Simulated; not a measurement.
**Moving the knobs of a GW run on Ga2Se3 (alpha (ferroelectric) quintuple layer)**

Aim: change settings of a G0W0 run on Ga2Se3 (alpha (ferroelectric) quintuple layer) and see what moves.

Main program and level: unnamed code; G0W0 on PBE, plane waves, PAW; PAW set soft_1.

**1. Set-up**

The cell holds 5 atoms: 3 Se and 2 Ga. Its edges and angles: a = 3.842 Å, b = 3.842 Å, c = 35.900 Å, α = 90.0°, β = 90.0°, γ = 120.0°. Vacuum lies along c.

The structure was relaxed with PBE. The runs that relaxed it are not among those shown. The Coulomb interaction is cut off across the vacuum.

**2. The base run: 6×6×1 mesh, 253 empty bands, screening to 39 eV, PAW set soft_1 files**

Now the one-shot GW correction: screening in the RPA, then the self-energy of the levels asked for. This step takes PAW set soft_1 files.

The input, input.yaml:

```yaml
crystal:
  lattice:
    - [3.8423570834, 0.0, 0.0]
    - [-1.9211785417, 3.3275788446, 0.0]
    - [0.0, 0.0, 35.9]
  atoms:
    - { symbol: Se, position: [0.0, 0.0, 0.5884270315] }
    - { symbol: Ga, position: [0.3333333333, 0.6666666667, 0.556571838] }
    - { symbol: Se, position: [0.3333333333, 0.6666666667, 0.4908311595] }
    - { symbol: Ga, position: [0.6666666667, 0.3333333333, 0.4462090722] }
    - { symbol: Se, position: [0.0, 0.0, 0.4115729685] }
  periodic: [true, true, false]
kpoints:
  mp_grid: { grid: [6, 6, 1] }
hamiltonian:
  xc: pbe
  pseudopotentials: { kind: paw, paw: { folder: soft_1 } }
scf:
  occupations: { method: fixed }
gw:
  n_empty_bands: 253
  ecut_chi: 39.0
  qp_bands: [v2, c2]
  qp_kpoints: band_edges
  screening: { model: contour_deformation }
```

Command:

```console
> dft run input.yaml --threads 4 --pin off --max-ram 17510MiB --backend cpu --events-out ev --progress --plain --runs-dir out
```

Numbers of over 12 decimals in the logs are rounded to 6 here.

Output:

```text
Engine: dft, aarch64-unknown-linux-gnu
Pseudopotentials: kind: paw
Pseudopotential: Se, paw, valence charge 16, recommended cutoff 420 eV (normal), soft_1/Se.paw
Pseudopotential: Ga, paw, valence charge 13, recommended cutoff 420 eV (normal), soft_1/Ga.paw
Functional definition: PBE
  parameter kappa = 0.804
  parameter beta = 0.066725
  exchange = pbe_x(kappa = kappa, mu = beta*pi^2/3)
  correlation = pbe_c(beta = beta)
Crystal: 5 atoms, lattice volume = 459.008 Å³
Basis set: ecut = 420 eV, 8927 PW (Γ)
Bands: 45, of which v1, the nominal top of the filled ones, is band 37 counted from 1 (36 counted from 0)
Symmetry: 6 space group operations
Space group: P3m1 (ITA 156), of the structure as read, at distance tolerance 7.7e-5 Å
k-points: 7 of 36 (time reversal used)
Non-local potential: Se, projectors of the file, l = 0: 2, l = 1: 2, l = 2: 3, l = 3: 1
Non-local potential: Ga, projectors of the file, l = 0: 2, l = 1: 2, l = 2: 3, l = 3: 1
PAW form: soft (Blöchl's): semilocal exchange-correlation on the pseudo side does not see the compensation charge
PAW one-centre angular grid: Se, 590 points (default); XC on 64 Gauss nodes
PAW one-centre angular grid: Ga, 590 points (default); XC on 64 Gauss nodes
Initial density: superposition of atomic densities (neutral atoms: chi_scale 0, normalization atom)
Initial wavefunctions: pseudopotential atomic-orbital guess
Functional: x = pbe(κ = 0.804, μ = 0.219515), c = pbe(β = 0.066725)
iter 1 solved again at ethr=3.08e-3 eV; its pass at ethr=3.10e-3 eV (dr2=2.28e0 eV) is discarded
SCF iter   1: F=—  HF=-23976.323967 eV  |F-HF|=—  |Δ(HF+E_count)|=         —  Δρ=1.92e-2  dr2=2.29e0  ethr=3.08e-3  ⟨swp⟩=1.0  Hψ=1530  notcnv=0  defer=40
preconditioner: auto → Resta (q_TF=auto, 2.013 Å⁻¹)  ε∞=1.7  [insulator: Δε(μ)=1.601 eV  Ē_g=13.956 eV  n_scr=64 (ndim 8)  ℏωp=11.5 eV  f_vac=0.722  ε∞_Penn≈1.7  vacuum switching on, ρ_ref=1.4e-2 e/Å³]
SCF iter   2: F=—  HF=-23976.184442 eV  |F-HF|=—  |Δ(HF+E_count)|=   1.40e-1  Δρ=1.09e-2  dr2=5.95e0  ethr=3.08e-3  ⟨swp⟩=5.0  Hψ=959  notcnv=0  defer=42  recentre
SCF iter   3: F=—  HF=-23976.144901 eV  |F-HF|=—  |Δ(HF+E_count)|=   3.95e-2  Δρ=1.20e-2  dr2=2.93e0  ethr=3.08e-3  ⟨swp⟩=3.7  Hψ=472  notcnv=0  defer=42
SCF iter   4: F=—  HF=-23975.851014 eV  |F-HF|=—  |Δ(HF+E_count)|=   2.94e-1  Δρ=4.55e-3  dr2=1.83e-1  ethr=3.08e-3  ⟨swp⟩=2.0  Hψ=397  notcnv=0  defer=42
SCF iter   5: F=—  HF=-23975.853550 eV  |F-HF|=—  |Δ(HF+E_count)|=   2.54e-3  Δρ=1.49e-3  dr2=8.21e-2  ethr=2.48e-4  ⟨swp⟩=3.3  Hψ=459  notcnv=0  defer=42
SCF iter   6: F=—  HF=-23975.845751 eV  |F-HF|=—  |Δ(HF+E_count)|=   7.80e-3  Δρ=4.42e-4  dr2=3.86e-3  ethr=1.11e-4  ⟨swp⟩=2.1  Hψ=427  notcnv=0  defer=42
[...]
E_hartree    = 125156.671012
  E_xc         = -379.957257
  E_vxc        = -380.487039  (∫ρ·V_xc dr)
  E_paw        = -10376.599926  (= ΣΔE_a)
  E_vpaw       = -1384.347454  (= ΣTr[D̂ρ^β])
  E_aug_tail   = -0.001574  (compensation charges beyond the density's cutoff)
  E_ewald      = 112415.378479
  E_smearing   = -0.000000  (= −TS)
  E_closure    = 0.000000  (closes the sum)
  Σ components = -23975.845761   (vs F -23975.845761, Δ=0.00e0)
--- Band table (eV; the first three rows and the last of 7) ---
  k-point 0: bands = [... 33 lower, -5.8684, -5.8684, -5.6900, -5.6900, -4.5662, -3.6263, -1.8246 (-1.8246°), -1.0554 (-1.0554°), ... 4 higher]
  k-point 1: bands = [... 33 lower, -6.7563, -6.5627, -6.3237, -5.4947, -3.6054, -2.8913, -1.7572 (-1.7572°), -0.9952 (-0.9952°), ... 4 higher]
  k-point 2: bands = [... 33 lower, -7.3995, -7.2829, -6.5113, -5.6490, -4.0237, -3.4620, -2.2190, -0.7683 (-0.7683°), ... 4 higher]
  k-point 6: bands = [... 33 lower, -8.1703, -7.8361, -7.4479, -5.9521, -3.4822, -2.9813, -1.3245, -0.4394, ... 4 higher]
  ° read free of the cell's end (the report's vacuum.weakly_bound_levels)
--- G₀W₀: contour deformation, 7 samples at zero and on the imaginary axis and 2 off it, 36 q-points, 253 empty bands' worth ---
  eigenvalues of the whole cell's RPA ε∞ on this k-mesh (on a slab, of 1 + 4πα/V) = 1.2227, 3.4782, 3.4782; static W/v taken at q = 0 is 0.469957
  gw.qp_kpoints: band_edges: 5 of 7 stored k-points solved, in 1 pass; an edge of the gap read off the rows below is read off those points alone
    valence top: of the k-points left out ik 5 came nearest to being solved in a further pass, in band 37 (counted from 1, as in the quasiparticle table): it holds the edge there only if its correction is more favourable than any solved in that band by at least 0.544 eV; those differ by 0.087 eV
    conduction bottom: of the k-points left out ik 5 came nearest to being solved in a further pass, in band 38 (counted from 1, as in the quasiparticle table): it holds the edge there only if its correction is more favourable than any solved in that band by at least 0.877 eV; those differ by 0.214 eV
    ik  band        ε_KS         Σx   Σc(E_QP)       V_xc       Z   E_QP_lin       E_QP  E_QP is
     0    36     -5.6900   -17.8087     2.1055   -15.4600  0.7318    -5.9352    -5.9331  root
     0    37     -5.6900   -17.8087     2.1055   -15.4600  0.7318    -5.9352    -5.9331  root
     0    38     -4.5662   -10.4814    -2.6920   -13.9638  0.7634    -3.7500    -3.7758  root
     0    39     -3.6263   -10.4880    -3.0297   -14.3744  0.7608    -2.7345    -2.7696  root
     1    36     -6.3237   -16.7551     2.2476   -14.1980  0.7148    -6.6379    -6.6332  root
     1    37     -5.4947   -17.8357     2.0242   -15.5985  0.7335    -5.7091    -5.7076  root
     1    38     -3.6054   -11.0181    -2.9313   -14.8383  0.7500    -2.6742    -2.7166  root
     1    39     -2.8913   -10.3165    -3.2586   -14.4337  0.7440    -1.9928    -2.0327  root
[...]
6    36     -7.4479   -17.0858     2.3089   -14.4827  0.6992    -7.7457    -7.7422  root
     6    37     -5.9521   -17.0388     2.2553   -14.4837  0.7167    -6.2556    -6.2519  root
     6    38     -3.4822    -9.1746    -3.0662   -12.9154  0.7505    -2.7885    -2.8076  root
     6    39     -2.9813   -10.4114    -3.2936   -14.6069  0.7430    -2.0310    -2.0794  root
[key lines of the parts left out:]
SCF converged after 12 iterations
Free energy (F): -23975.845761 eV
Fermi energy:    -5.494708 eV
```

Elapsed: 2.5 min, on 4 threads of Arm Neoverse V1, shared host; peak memory 3.1 GiB; 9.5 min of CPU time.

Reading the cycles: dr2 is the Hartree energy of the density residual (eV), the measure of convergence; HF is the Harris–Foulkes estimate of the energy, which meets the free energy F at convergence.

This step gave:

| Quantity | Value |
| --- | --- |
| bands summed | 290 |
| plane waves in the screening matrix | 211 |
| q-points in the mesh | 36 |
| G0W0 gap on the mesh | 1.932 eV |
| k of the valence top | 0, 0.1667, 0 |
| k of the conduction bottom | 0, 0, 0 |
| starting gap on the mesh | 0.9285 eV |
| Z at the valence top | 0.7335 |
| Z at the conduction bottom | 0.7634 |
| least direct G0W0 gap on the computed points | 2.157 eV |

The gap on the mesh goes from 0.93 eV to 1.93 eV, a correction of +1.00 eV. Between the two edge states, bare exchange in place of the xc potential would open the gap by 5.72 eV, and correlation takes back 4.72 eV.

**3. Variant: frequency model**

Edit input.yaml of step 2 so:

```diff
@@ -24,2 +24,2 @@
   qp_kpoints: band_edges
-  screening: { model: contour_deformation }
+  screening: { model: godby_needs }
```

Output:

```text
[...]
Crystal: 5 atoms, lattice volume = 459.008 Å³
Basis set: ecut = 420 eV, 8927 PW (Γ)
Bands: 45, of which v1, the nominal top of the filled ones, is band 37 counted from 1 (36 counted from 0)
[... 1 set-up line as in the run before ...]
[...]
k-points: 7 of 36 (time reversal used)
[...]
SCF iter  12: F=-23975.845761 eV  HF=-23975.845761 eV  |F-HF|=7.97e-9  |Δ(HF+E_count)|=   2.80e-8  Δρ=1.34e-6  dr2=1.07e-8  ethr=1.35e-10  ⟨swp⟩=18.6  Hψ=1927  notcnv=0
SCF 1 converged in 12 iterations: F = -23975.845761 eV  dr2 = 1.07e-8
[...]
NSCF: frozen V_eff on 7 k-points
G₀W₀ screening: q 1/7
[... further progress lines ...]
SCF converged after 12 iterations
Free energy (F): -23975.845761 eV
[...]
Internal energy: -23975.845761 eV  (E = F + TS)
E sigma→0 (E₀):  -23975.845761 eV
Fermi energy:    -5.494708 eV
[...]
--- Band table (eV; the first three rows and the last of 7) ---
  k-point 0: bands = [... 33 lower, -5.8684, -5.8684, -5.6900, -5.6900, -4.5662, -3.6263, -1.8246 (-1.8246°), -1.0554 (-1.0554°), ... 4 higher]
  k-point 1: bands = [... 33 lower, -6.7563, -6.5627, -6.3237, -5.4947, -3.6054, -2.8913, -1.7572 (-1.7572°), -0.9952 (-0.9952°), ... 4 higher]
  k-point 2: bands = [... 33 lower, -7.3995, -7.2829, -6.5113, -5.6490, -4.0237, -3.4620, -2.2190, -0.7683 (-0.7683°), ... 4 higher]
  k-point 6: bands = [... 33 lower, -8.1703, -7.8361, -7.4479, -5.9521, -3.4822, -2.9813, -1.3245, -0.4394, ... 4 higher]
  ° read free of the cell's end (the report's vacuum.weakly_bound_levels)
--- G₀W₀: ω_p = 30.8066 eV, 36 q-points, 253 empty bands' worth ---
[...]
GN-PPA: 786968/2319979 pairs with Re ω̃² < 0 across q-mesh
[...]
0    36     -5.6900   -17.8087     2.0819   -15.4600  0.7842    -5.9573    -5.9567  root
     0    37     -5.6900   -17.8087     2.0819   -15.4600  0.7842    -5.9573    -5.9567  root
     0    38     -4.5662   -10.4814    -2.6548   -13.9638  0.7998    -3.7334    -3.7386  root
     0    39     -3.6263   -10.4880    -2.9777   -14.3744  0.7997    -2.7109    -2.7175  root
     1    36     -6.3237   -16.7551     2.1883   -14.1980  0.7792    -6.6938    -6.6925  root
     1    37     -5.4947   -17.8357     2.0130   -15.5985  0.7829    -5.7192    -5.7188  root
     1    38     -3.6054   -11.0181    -2.8498   -14.8383  0.7927    -2.6271    -2.6350  root
     1    39     -2.8913   -10.3165    -3.1726   -14.4337  0.7930    -1.9389    -1.9467  root
[...]
6    36     -7.4479   -17.0858     2.2138   -14.4827  0.7763    -7.8387    -7.8373  root
     6    37     -5.9521   -17.0388     2.2158   -14.4837  0.7773    -6.2925    -6.2914  root
     6    38     -3.4822    -9.1746    -3.0332   -12.9154  0.7947    -2.7705    -2.7746  root
     6    39     -2.9813   -10.4114    -3.2018   -14.6069  0.7917    -1.9783    -1.9876  root
```

Run time: 2.3 min. Hardware: 4 threads; peak memory 3.1 GiB; 8.7 min of CPU time.

The G0W0 gap on the mesh is 1.980 eV.

Against the base:

| setting | base | variant |
| --- | --- | --- |
| frequency model | contour deformation | plasmon pole |

| quantity | variant | base |
| --- | --- | --- |
| starting gap on the mesh | 0.929 | 0.929 |
| G0W0 gap on the mesh | 1.980 | 1.932 |
| least direct G0W0 gap on the computed points | 2.218 | 2.157 |
| Z at the valence top | 0.783 | 0.734 |
| Z at the conduction bottom | 0.800 | 0.763 |

**4. Outcome**

- base: 1.93 eV, 2.5 min
- frequency model: 1.98 eV, 2.3 min

**Reading.** Frequency model: the gap moves by +0.05 eV. All runs here use a coarse mesh and modest cutoffs; they test settings and are not final values. Mesh or cutoff lie under what a gap needs, so these runs test behaviour and cost; their gaps are not to be quoted. The mesh in the plane is coarse for a sheet; gap and any exciton binding can still move on denser ones. The many-body steps are scalar-relativistic: spin-orbit coupling is not in them.

[Paths, hosts, dates, memory and timing lines, banners, echoed tables and standing remarks are left out of the program output.]

[Logs are printed without paths, hosts, clocks, repeated set-up lines and the standing remarks that a program may print on its own settings, such as how far it seeks lower states.]

[Runs of the session that timed out or met a known fault of the program may be left out.]

[Cells called generated may have been cut or substituted from an entry of the Crystallography Open Database or the Materials Project.]

[Hosts, paths, dates, database ids (printed as entryN), source tags and the programs' standing remarks are cut or masked in the printed files.]
